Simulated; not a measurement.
# Sc on Pt(100): change of the work function, part 3 of 4

Wanted: Δφ(θ) for Sc/Pt(100), starting from the hollow site.

Plane-wave DFT, PBE, built-in PAW (the session's first sound run).

So far, work function, upper face (eV): step 2 (the clean slab) 5.65; step 3 (37 atoms, coverage 0.111 ML, cell 3x3) 3.83.

### 4. Adsorbate added, k-mesh 6×6×1, coverage 0.25 ML

System of this step: Sc/Pt(100). The cell holds 17 atoms: 16 Pt and 1 Sc. Cell: a = 5.544 Å, b = 5.544 Å, c = 26.472 Å, α = 90.0°, β = 90.0°, γ = 90.0°. Vacuum lies along c.

Another coverage, to see how the dipoles act on each other as their distance changes.

File input.yaml:

```yaml
crystal:
  lattice:
    - [5.5437171646, 0.0, 0.0]
    - [0.0, 5.5437171646, 0.0]
    - [0.0, 0.0, 26.47235771]
  atoms:
    - { symbol: Pt, position: [0.25, 0.25, 0.3399772736] }
    - { symbol: Pt, position: [0.0, 0.0, 0.4140167687] }
    - { symbol: Pt, position: [0.25, 0.25, 0.4895246803] }
    - { symbol: Pt, position: [0.0, 0.0, 0.5638495075] }
    - { symbol: Pt, position: [0.25, 0.75, 0.3399772736] }
    - { symbol: Pt, position: [0.0, 0.5, 0.4140167687] }
    - { symbol: Pt, position: [0.25, 0.75, 0.4895246803] }
    - { symbol: Pt, position: [0.0, 0.5, 0.5638495075] }
    - { symbol: Pt, position: [0.75, 0.25, 0.3399772736] }
    - { symbol: Pt, position: [0.5, 0.0, 0.4140167687] }
    - { symbol: Pt, position: [0.75, 0.25, 0.4895246803] }
    - { symbol: Pt, position: [0.5, 0.0, 0.5638495075] }
    - { symbol: Pt, position: [0.75, 0.75, 0.3399772736] }
    - { symbol: Pt, position: [0.5, 0.5, 0.4140167687] }
    - { symbol: Pt, position: [0.75, 0.75, 0.4895246803] }
    - { symbol: Pt, position: [0.5, 0.5, 0.5638495075] }
    - { symbol: Sc, position: [0.25, 0.25, 0.6600227264] }
kpoints:
  mp_grid: { grid: [6, 6, 1] }
hamiltonian:
  xc: pbe
scf:
  occupations: { method: fermi_dirac, width: 0.1 }
  convergence: { dr2_threshold: 1.0e-08 }
efield:
  axis: 3
  dipole_correction: true
  ramp_position: 0.97
  ramp_width: 0.06
relax:
  f_tol: 0.02
  max_steps: 60
  constraints: [{ sites: [0, 1, 4, 5, 8, 9, 12, 13] }]
output:
  bader: true
  dos: { projected: true, e_range: [-8, 4] }
  write_potential: true
  write_density: true
  volumetric_format: npy
  elf: true
```

Run with:

```sh
dft run input.yaml --threads 4 --pin off --max-ram 12288MiB --backend cpu --events-out ev --progress --plain --runs-dir out
```

Numbers of over 12 decimals in the logs are rounded to 6 here.

The program printed:

```text
[...]
Crystal: 17 atoms, lattice volume = 813.570 Å³
Basis set: ecut = 420 eV, 15901 PW (Γ), exchange–correlation on 80×80×360 points (8 copies of the dense FFT grid, shifted against one another)
Bands: 180, of which v1, the nominal top of the filled ones, is band 150 counted from 1 (149 counted from 0)
Symmetry: 8 space group operations
[...]
k-points: 10 of 36
[...]
SCF iter   1: F=—  HF=-202497.922619 eV  |F-HF|=—  |Δ(HF+E_count)|=         —  Δρ=1.15e-2  dr2=1.62e1  ethr=1.77e-3  p=0.433 e·Å  D=9.62e-2 V/Å  ΔV_dip=-2.55 eV  dr2_dipole=4.02e0  V_vac-E_F(+/−)=2.54/5.09 eV  ⟨swp⟩=7.4  Hψ=7199  notcnv=0  defer=45
[...]
SCF iter  13: F=-202497.686850 eV  HF=-202497.686850 eV  |F-HF|=7.10e-9  |Δ(HF+E_count)|=   9.04e-8  Δρ=3.76e-7  dr2=3.13e-9  ethr=3.34e-12  p=0.474 e·Å  D=1.05e-1 V/Å  ΔV_dip=-2.79 eV  dr2_dipole=1.16e-11  V_vac-E_F(+/−)=2.87/5.66 eV  ⟨swp⟩=17.6  Hψ=13612  notcnv=0
SCF 1 converged in 13 iterations: F = -202497.686850 eV  dr2 = 3.13e-9
[...]
relax step   1: F+E_penalty+E_count = -202497.68684985 eV  Δ(F+E_penalty+E_count) = +0.000e0 eV  max|allowed force component| = 3.846e0 eV/Å  Δτ_max = 0.0000 Å  (13 SCF iters, accepted)
[...]
SCF iter  13: F=-202498.699698 eV  HF=-202498.699698 eV  |F-HF|=1.02e-9  |Δ(HF+E_count)|=   6.90e-9  Δρ=2.00e-7  dr2=1.19e-9  ethr=3.34e-12  p=0.519 e·Å  D=1.15e-1 V/Å  ΔV_dip=-3.05 eV  dr2_dipole=2.54e-11  V_vac-E_F(+/−)=2.60/5.66 eV  ⟨swp⟩=16.3  Hψ=11911  notcnv=0
SCF 2 converged in 13 iterations: F = -202498.699698 eV  dr2 = 1.19e-9
[...]
relax step   2: F+E_penalty+E_count = -202498.69969790 eV  Δ(F+E_penalty+E_count) = -1.013e0 eV  max|allowed force component| = 3.975e0 eV/Å  Δτ_max = 0.1950 Å  (13 SCF iters, accepted)
SCF iter   1: F=—  HF=-202499.632210 eV  |F-HF|=—  |Δ(HF+E_count)|=         —  Δρ=4.84e-3  dr2=6.48e-1  ethr=1.85e-3  p=0.519 e·Å  D=1.15e-1 V/Å  ΔV_dip=-3.05 eV  dr2_dipole=1.03e-1  V_vac-E_F(+/−)=2.63/5.68 eV  ⟨swp⟩=4.0  Hψ=3776  notcnv=0  defer=77
[...]
SCF iter  12: F=-202499.591362 eV  HF=-202499.591362 eV  |F-HF|=8.18e-9  |Δ(HF+E_count)|=   1.25e-8  Δρ=2.95e-7  dr2=1.83e-9  ethr=3.34e-12  p=0.564 e·Å  D=1.25e-1 V/Å  ΔV_dip=-3.32 eV  dr2_dipole=1.49e-10  V_vac-E_F(+/−)=2.34/5.66 eV  ⟨swp⟩=9.5  Hψ=10918  notcnv=0
SCF 3 converged in 12 iterations: F = -202499.591362 eV  dr2 = 1.83e-9
relax step   3: F+E_penalty+E_count = -202499.59136174 eV  Δ(F+E_penalty+E_count) = -8.917e-1 eV  max|allowed force component| = 3.386e0 eV/Å  Δτ_max = 0.1964 Å  (12 SCF iters, accepted)
[...]
relax step   4: F+E_penalty+E_count = -202500.19074381 eV  Δ(F+E_penalty+E_count) = -5.994e-1 eV  max|allowed force component| = 1.872e0 eV/Å  Δτ_max = 0.1924 Å  (11 SCF iters, accepted)
[...]
relax step   5: F+E_penalty+E_count = -202500.40663106 eV  Δ(F+E_penalty+E_count) = -2.159e-1 eV  max|allowed force component| = 4.420e-1 eV/Å  Δτ_max = 0.2000 Å  (12 SCF iters, accepted)
[...]
relax step   6: F+E_penalty+E_count = -202500.43947978 eV  Δ(F+E_penalty+E_count) = -3.285e-2 eV  max|allowed force component| = 6.746e-2 eV/Å  Δτ_max = 0.0414 Å  (11 SCF iters, accepted)
[...]
relax step   7: F+E_penalty+E_count = -202500.44030706 eV  Δ(F+E_penalty+E_count) = -8.273e-4 eV  max|allowed force component| = 2.910e-2 eV/Å  Δτ_max = 0.0132 Å  (9 SCF iters, accepted)
SCF iter   1: F=—  HF=-202500.441706 eV  |F-HF|=—  |Δ(HF+E_count)|=         —  Δρ=3.67e-4  dr2=2.76e-3  ethr=1.22e-5  p=0.550 e·Å  D=1.22e-1 V/Å  ΔV_dip=-3.24 eV  dr2_dipole=8.69e-4  V_vac-E_F(+/−)=2.43/5.67 eV  ⟨swp⟩=2.0  Hψ=3161  notcnv=0  defer=71
[...]
SCF iter   8: F=-202500.440756 eV  HF=-202500.440755 eV  |F-HF|=2.64e-8  |Δ(HF+E_count)|=   6.23e-8  Δρ=6.62e-7  dr2=8.31e-9  ethr=3.34e-12  p=0.550 e·Å  D=1.22e-1 V/Å  ΔV_dip=-3.24 eV  dr2_dipole=3.10e-12  V_vac-E_F(+/−)=2.43/5.66 eV  ⟨swp⟩=12.1  Hψ=12356  notcnv=0
SCF 8 converged in 8 iterations: F = -202500.440756 eV  dr2 = 8.31e-9
relax step   8: F+E_penalty+E_count = -202500.44075550 eV  Δ(F+E_penalty+E_count) = -4.484e-4 eV  max|allowed force component| = 1.812e-3 eV/Å  Δτ_max = 0.0059 Å  (8 SCF iters, accepted)
[...]
SCF converged after 8 iterations
Free energy (F): -202500.440756 eV
[...]
Internal energy: -202499.631110 eV  (E = F + TS)
E sigma→0 (E₀):  -202500.035933 eV
Entropy (-TS):   -0.809646 eV (-47.626 meV/atom)
Fermi energy:    4.462116 eV
Dipole field:    D = 0.122226 V/Å  (p = 0.549535 e·Å, saw-weighted, corrected)
Work function:   Φ+ = 2.4288 eV   Φ− = 5.6644 eV
[...]
--- Forces (eV/Å), atoms counted from 1 ---
  atom   1  Pt     0.00000000     0.00000000    -0.08070744
  atom   2  Pt     0.08111138     0.08111138     0.08501698
  atom   3  Pt     0.00000000     0.00000000    -0.00066933
  atom   4  Pt     0.00048435     0.00048435     0.00030697
  atom   5  Pt    -0.00000000     0.00000000    -0.08375662
  atom   6  Pt     0.08111138    -0.08111138     0.08501698
  atom   7  Pt     0.00000000     0.00000000    -0.00181175
  atom   8  Pt     0.00048435    -0.00048435     0.00030697
  atom   9  Pt     0.00000000     0.00000000    -0.08375662
  atom  10  Pt    -0.08111138     0.08111138     0.08501698
  atom  11  Pt    -0.00000000     0.00000000    -0.00181175
  atom  12  Pt    -0.00048435     0.00048435     0.00030697
  atom  13  Pt    -0.00000000     0.00000000    -0.08734386
  atom  14  Pt    -0.08111138    -0.08111138     0.08501698
  atom  15  Pt    -0.00000000     0.00000000    -0.00111470
  atom  16  Pt    -0.00048435    -0.00048435     0.00030697
  atom  17  Sc    -0.00000000     0.00000000    -0.00029587
  max |Σ_I F_I| component: 2.79e-5 eV/Å
--- Band table (eV; the first three rows and the last of 10) ---
  k-point 0: bands = [... 146 lower, 4.6241, 4.6241, 5.0363, 5.1173, 5.1327, 5.2139, 5.3771, 5.3771, ... 26 higher]
  k-point 1: bands = [... 146 lower, 4.4539, 4.5943, 4.6375, 4.6995, 4.7002, 4.8932, 4.9955, 5.1589, ... 26 higher]
  k-point 2: bands = [... 146 lower, 4.3358, 4.3667, 4.4485, 4.4814, 4.5531, 4.7100, 4.7265, 4.8244, ... 26 higher]
  k-point 9: bands = [... 146 lower, 3.5309, 3.5309, 4.2503, 4.3825, 4.3825, 4.4374, 4.4634, 4.4945, ... 26 higher]
--- Relaxed structure (8 steps of the walk, 8 accepted, 0 SCFs on fresh bases) ---
  F+E_penalty+E_count = -202500.44075550 eV   max|allowed force component| = 1.812e-3 eV/Å
  atoms:
    - { symbol: Pt, position: [0.25, 0.25, 0.3399772736] }
    - { symbol: Pt, position: [0.0, 0.0, 0.4140167687] }
    - { symbol: Pt, position: [0.25, 0.25, 0.491272] }
    - { symbol: Pt, position: [-0.00526652, -0.00526652, 0.568368] }
    - { symbol: Pt, position: [0.25, 0.75, 0.3399772736] }
    - { symbol: Pt, position: [0.0, 0.5, 0.4140167687] }
    - { symbol: Pt, position: [0.25, 0.75, 0.490479] }
    - { symbol: Pt, position: [-0.00526652, 0.505267, 0.568368] }
    - { symbol: Pt, position: [0.75, 0.25, 0.3399772736] }
    - { symbol: Pt, position: [0.5, 0.0, 0.4140167687] }
    - { symbol: Pt, position: [0.75, 0.25, 0.490479] }
    - { symbol: Pt, position: [0.505267, -0.00526652, 0.568368] }
    - { symbol: Pt, position: [0.75, 0.75, 0.3399772736] }
    - { symbol: Pt, position: [0.5, 0.5, 0.4140167687] }
    - { symbol: Pt, position: [0.75, 0.75, 0.489053] }
    - { symbol: Pt, position: [0.505267, 0.505267, 0.568368] }
    - { symbol: Sc, position: [0.25, 0.25, 0.628894] }
--- Bader charges: 17 sites ---
  site symbol  charge [e]  shift [e]
     0     Pt     -0.0463     0.0000
     1     Pt      0.0538     0.0000
     2     Pt      0.0230     0.0000
     3     Pt     -0.3603     0.0001
     4     Pt     -0.0483     0.0000
     5     Pt      0.0538     0.0000
     6     Pt      0.0077     0.0000
     7     Pt     -0.3603     0.0001
     8     Pt     -0.0483     0.0000
     9     Pt      0.0538     0.0000
    10     Pt      0.0077     0.0000
    11     Pt     -0.3603     0.0001
    12     Pt     -0.0456     0.0000
    13     Pt      0.0538     0.0000
    14     Pt     -0.0313     0.0000
    15     Pt     -0.3603     0.0001
    16     Sc      1.4075     0.0002
  estimated error of the sums over rays = 4.5e-4 e
```

Elapsed: 5.5 min, on 4 threads of Intel Xeon Platinum 8259CL at 2.50GHz (Skylake/Cascade Lake), shared host; peak memory 3.8 GiB.

Step by step:

```tsv
step	energy less that of the first step (eV)	largest force component (eV/Å)
1	0.0000	3.8460
2	-1.0128	3.9748
3	-1.9045	3.3859
4	-2.5039	1.8723
5	-2.7198	0.4420
6	-2.7526	0.0675
7	-2.7535	0.0291
8	-2.7539	0.0018
```

The run keeps the 8 symmetry operations that it works with, so distortions that break them were not tested.

The atoms that moved most (Å):

```tsv
atom	dx	dy	dz	length
Sc17	0.000	0.000	-0.824	0.824
Pt16	0.029	0.029	0.120	0.127
Pt12	0.029	-0.029	0.120	0.127
Pt8	-0.029	0.029	0.120	0.127
Pt4	-0.029	-0.029	0.120	0.127
Pt3	0.000	0.000	0.046	0.046
Pt7	0.000	0.000	0.025	0.025
Pt11	0.000	0.000	0.025	0.025
```

The relaxed structure:

```cif
data_structure
_symmetry_space_group_name_H-M 'P 1'
_symmetry_Int_Tables_number 1
_cell_length_a 5.5437
_cell_length_b 5.5437
_cell_length_c 26.4724
_cell_angle_alpha 90.000
_cell_angle_beta 90.000
_cell_angle_gamma 90.000
_cell_volume 813.57
loop_
_atom_site_label
_atom_site_type_symbol
_atom_site_fract_x
_atom_site_fract_y
_atom_site_fract_z
_atom_site_occupancy
Pt1 Pt 0.25000 0.25000 0.33998 1
Pt2 Pt 0.00000 0.00000 0.41402 1
Pt3 Pt 0.25000 0.25000 0.49127 1
Pt4 Pt 0.99473 0.99473 0.56837 1
Pt5 Pt 0.25000 0.75000 0.33998 1
Pt6 Pt 0.00000 0.50000 0.41402 1
Pt7 Pt 0.25000 0.75000 0.49048 1
Pt8 Pt 0.99473 0.50527 0.56837 1
Pt9 Pt 0.75000 0.25000 0.33998 1
Pt10 Pt 0.50000 0.00000 0.41402 1
Pt11 Pt 0.75000 0.25000 0.49048 1
Pt12 Pt 0.50527 0.99473 0.56837 1
Pt13 Pt 0.75000 0.75000 0.33998 1
Pt14 Pt 0.50000 0.50000 0.41402 1
Pt15 Pt 0.75000 0.75000 0.48905 1
Pt16 Pt 0.50527 0.50527 0.56837 1
Sc17 Sc 0.25000 0.25000 0.62889 1
```

Numbers from this step:

```yaml
energy_at_zero_smearing: -202500.0359 eV
work_function_upper_face: 2.429 eV
work_function_lower_face: 5.664 eV
dipole_along_the_normal: 0.5495 e·Å
step_between_the_vacuum_levels: -3.236 eV
```

The density of states has structure finer than the step of the table below, so its rows give means over 0.5 eV, whole bins alone (the curve runs from -8 to 1.98 eV). Peaks (eV: height): -3.34: 42.3, -3.10: 53.6, -2.98: 41.1, -2.83: 71.0, -2.08: 42.6, -0.81: 35.5, 0.00: 42.3.

Density of states against energy, zero at the Fermi level; means over each step:

```tsv
energy (eV)	density of states (states/eV a cell)
-7.5	2.40
-7.0	3.91
-6.5	9.13
-6.0	17.2
-5.5	22.8
-5.0	18.0
-4.5	19.2
-4.0	24.1
-3.5	26.2
-3.0	32.9
-2.5	21.5
-2.0	29.7
-1.5	27.0
-1.0	28.4
-0.5	27.2
0.0	23.8
0.5	9.79
1.0	8.23
1.5	8.41
```

Projected DOS per atom over height of the atomic layer and energy from the Fermi level. Layers: Pt4 Pt4 Pt4 Pt4 Sc from below.

Ten even steps from '0' (0.01 states/eV) to '9' (5.09 states/eV), each cell a mean:
```
00009
00004
00002
11101
33310
33220
42231
42331
32231
41241
21131
44340
22320
23330
22220
12220
13310
13210
01100
00000
00000
00000
```
Columns: height of the atomic layer (Å) from 9 to 16.6 (not evenly spaced); rows upwards: energy from the Fermi level (eV) from -7.96 to 1.95.

Electrostatic potential energy in the ca plane at fractional y = 0.250, with atoms of Pt and Sc within 0.2 Å of it. With pseudopotentials it is smooth inside the atoms' cores, unlike the true potential.

Values in eV, 8 rows by 16 columns, each cell a mean:
```
  0 -14   4   5   0 -14   5   6   8   7   7   7   8   8   8   8
-23 -64  -4   7 -23 -64  -4   8   9   9   8   8   8   8   8   8
-17 -54  -2   7 -17 -54  -1   8   9   9   8   8   8   8   8   8
  4  -3   5   4   3  -3   6   5   7   6   7   7   8   8   8   8
  0 -14   4   5   0 -15   4   5  -4  -6   4   7   7   8   8   8
-23 -64  -4   7 -22 -64  -5   5 -34 -39   1   6   7   8   8   8
-17 -54  -2   7 -16 -55  -2   5 -26 -30   2   6   7   8   8   8
  4  -3   5   4   4  -3   6   5   1  -1   5   7   8   8   8   8
```
Columns run along c (16.0 Å, from fractional 0.30 to 0.90 of the cell; values clipped at the 3rd and 97th percentile), rows up along a (5.5 Å). Atoms in or near the plane, at fractional coordinates: Pt at (0.34, 0.25), Pt at (0.49, 0.25), Pt at (0.34, 0.75), Pt at (0.49, 0.75), Sc at (0.63, 0.25).

ELF in the ca plane at fractional y = 0.250, with atoms of Pt and Sc within 0.2 Å of it. It is the smooth field of the valence electrons, not physical close to the nuclei.

Ten even steps from '0' (0.00) to '9' (0.71), each cell a mean:
```
33443333333333433333344431100000000000000000
34666433223335664333333322110000000000000000
46898742222358987432222211100000000000000000
47999842112369998422111110000000000000000000
46898742222358987432222211100000000000000000
34566433223335664333333332110000000000000000
33443333333333333333444431100000000000000000
34443333333333333333444310000000000000000000
33454333333334543333343234200000000000000000
35787533222347886332322799830000000000000000
47999742112369998422214945950000000000000000
47999742112368998422214945950000000000000000
35787533222347875332322799830000000000000000
33444333333334443333343234200000000000000000
34443333333333333333444310000000000000000000
```
Columns run along c (16.0 Å, from fractional 0.30 to 0.90 of the cell), rows up along a (5.5 Å). Atoms in or near the plane, at fractional coordinates: Pt at (0.34, 0.25), Pt at (0.49, 0.25), Pt at (0.34, 0.75), Pt at (0.49, 0.75), Sc at (0.63, 0.25).

Valence density in the ca plane at fractional y = 0.250, with atoms of Pt and Sc within 0.2 Å of it. It is the smooth field of the valence electrons, not physical close to the nuclei.

Ten steps, logarithmic in the rise over the least value, from '0' (0 e/Å³) to '9' (11 e/Å³), each cell a mean:
```
12343322222223433222222110000000000000000000
24676532222246764322221100000000000000000000
36899742212368997421111000000000000000000000
36999742112369997421111000000000000000000000
26899742212368997421111000000000000000000000
24676432222246764322221100000000000000000000
12333322222223433222222110000000000000000000
12233222332222332222322211000000000000000000
13455322222234553222222343200000000000000000
25788632222257886322223677520000000000000000
36999742112368997421124788730000000000000000
36999742112368997421124788730000000000000000
25788632222247886322223677520000000000000000
13455322222234553222222333200000000000000000
12233222332222332222322211000000000000000000
```
Columns run along c (16.0 Å, from fractional 0.30 to 0.90 of the cell), rows up along a (5.5 Å). Atoms in or near the plane, at fractional coordinates: Pt at (0.34, 0.25), Pt at (0.49, 0.25), Pt at (0.34, 0.75), Pt at (0.49, 0.75), Sc at (0.63, 0.25).

The relaxation took 8 steps and lowered the energy by 2.8 eV; the largest force on the free atoms ends at 0.0018 eV/Å.

By hand: a sheet of dipoles makes a step −p/(ε₀A) in the electron's potential. With e/ε₀ = 180.95 V·Å, p = 0.5495 e·Å and A = 30.73 Å², that is −180.95 × (0.5495) / 30.73 = -3.236 eV, and the two vacuum levels of the run differ by -3.236 eV.

The covered face has 2.43 eV, -3.22 eV against the clean one; the bare back face has moved by +0.02 eV, a measure of how thin the slab is.

### 5. The covered slab, k-mesh 6×6×1, coverage 0.5 ML

System of this step: Sc/Pt(100). The cell holds 18 atoms: 16 Pt and 2 Sc. Its edges and angles: a = 5.544 Å, b = 5.544 Å, c = 26.472 Å, α = 90.0°, β = 90.0°, γ = 90.0°. Vacuum lies along c.

Another coverage, to see how the dipoles act on each other as their distance changes.

input.yaml, as its differences from that of step 4:

```diff
@@ -23,2 +23,3 @@
     - { symbol: Sc, position: [0.25, 0.25, 0.6600227264] }
+    - { symbol: Sc, position: [0.75, 0.75, 0.6600227264] }
 kpoints:
@@ -45,2 +46 @@
   volumetric_format: npy
-  elf: true
```

The program printed:

```text
[...]
Crystal: 18 atoms, lattice volume = 813.570 Å³
Basis set: ecut = 420 eV, 15901 PW (Γ), exchange–correlation on 80×80×360 points (8 copies of the dense FFT grid, shifted against one another)
Bands: 186, of which v1, the nominal top of the filled ones, is band 155 counted from 1 (154 counted from 0)
Symmetry: 16 space group operations
[...]
2     Pt     -0.0440     0.0000
     3     Pt     -0.6155     0.0001
     4     Pt     -0.0517     0.0000
     5     Pt      0.0533     0.0000
     6     Pt     -0.0231     0.0000
     7     Pt     -0.6155     0.0001
[...]
14     Pt     -0.0440     0.0000
    15     Pt     -0.6155     0.0001
    16     Sc      1.2845     0.0003
    17     Sc      1.2845     0.0003
  estimated error of the sums over rays = 3.8e-4 e
[key lines of the parts left out:]
SCF converged after 11 iterations
Free energy (F): -204638.511410 eV
Fermi energy:    4.848926 eV
Dipole field:    D = 0.109775 V/Å  (p = 0.493556 e·Å, saw-weighted, corrected)
Work function:   Φ+ = 2.7629 eV   Φ− = 5.6689 eV
```

Run time: 5.1 min. Hardware: 4 threads; peak memory 3.9 GiB; 20 min of CPU time.

Relaxation path:

```tsv
step	energy less that of the first step (eV)	largest force component (eV/Å)
1	0.0000	2.7886
2	-1.8523	2.9177
3	-3.2869	2.2346
4	-3.9454	0.2139
5	-3.9498	0.2178
6	-3.9767	0.0147
```

Forces are held to the 16 operations that the run works with; a distortion that breaks them can't arise in this run.

The atoms that moved most (Å):

```tsv
atom	dx	dy	dz	length
Sc18	0.000	0.000	-0.668	0.668
Sc17	0.000	0.000	-0.668	0.668
Pt4	0.000	0.000	0.188	0.188
Pt8	0.000	0.000	0.188	0.188
Pt16	0.000	0.000	0.188	0.188
Pt12	0.000	0.000	0.188	0.188
Pt7	0.000	0.000	0.044	0.044
Pt11	0.000	0.000	0.044	0.044
```

Running mean over 1.96 Å of the planar mean; the ramp of the sawtooth is left out. Electron's electrostatic potential energy less the Fermi level against z:

```tsv
z (Å)	electron's electrostatic potential energy less the Fermi level (eV)
3.5	5.67
4.0	5.67
4.5	5.67
5.0	5.67
5.5	5.66
6.0	5.63
6.5	5.50
7.0	4.96
7.5	2.62
8.0	-3.03
8.5	-8.79
9.0	-11.3
9.5	-11.8
10.0	-12.0
10.5	-12.1
11.0	-12.0
11.5	-11.6
12.0	-11.4
12.5	-11.6
13.0	-11.8
13.5	-10.9
14.0	-10.1
14.5	-10.8
15.0	-12.0
15.5	-11.9
16.0	-9.56
16.5	-5.90
17.0	-3.88
17.5	-2.62
18.0	-0.478
18.5	1.22
19.0	2.05
19.5	2.43
20.0	2.62
20.5	2.70
21.0	2.74
21.5	2.75
22.0	2.76
22.5	2.76
23.0	2.76
```

The relaxation took 6 steps and lowered the energy by 4.0 eV; the largest force on the free atoms ends at 0.015 eV/Å.

The covered face has 2.76 eV, -2.88 eV against the clean one; the bare back face has moved by +0.02 eV, a measure of how thin the slab is.

### 6. Work function against coverage

This step: plane-wave DFT, PBE, built-in PAW; work function against coverage.

The runs are now put side by side.

Numbers from this step:

```
work function of the clean face     : 5.647 eV
largest change of the work function : -3.218 eV
```

Work function of the covered face against coverage:

```tsv
coverage (adsorbates/nm²)	work function of the covered face (eV)
0.00	5.65
1.45	3.83
3.25	2.43
6.51	2.76
```

The dipole per adsorbate comes from the change of the cell's dipole. Coverage, by row:

```tsv
coverage (1/nm²)	coverage (ML)	work function (eV)	change (eV)	dipole per adsorbate, positive end outwards (debye)	mean height of the added atoms over the highest substrate atom (Å)
1.446	0.1111	3.834	-1.813	3.37	1.607
3.254	0.25	2.429	-3.218	2.641	1.602
6.508	0.5	2.763	-2.884	1.186	1.69
```

[end of part 3 of 4]

[Logs are printed without paths, hosts, clocks, repeated set-up lines and the standing remarks that a program may print on its own settings, such as how far it seeks lower states.]

[Hosts, paths, dates, database ids (printed as entryN), source tags and the programs' standing remarks are cut or masked in the printed files.]

[Maps of the electrostatic potential energy from the program leave out the sawtooth potential of an applied field or a dipole correction, so their vacuum need not be flat; planar profiles and work functions include it.]
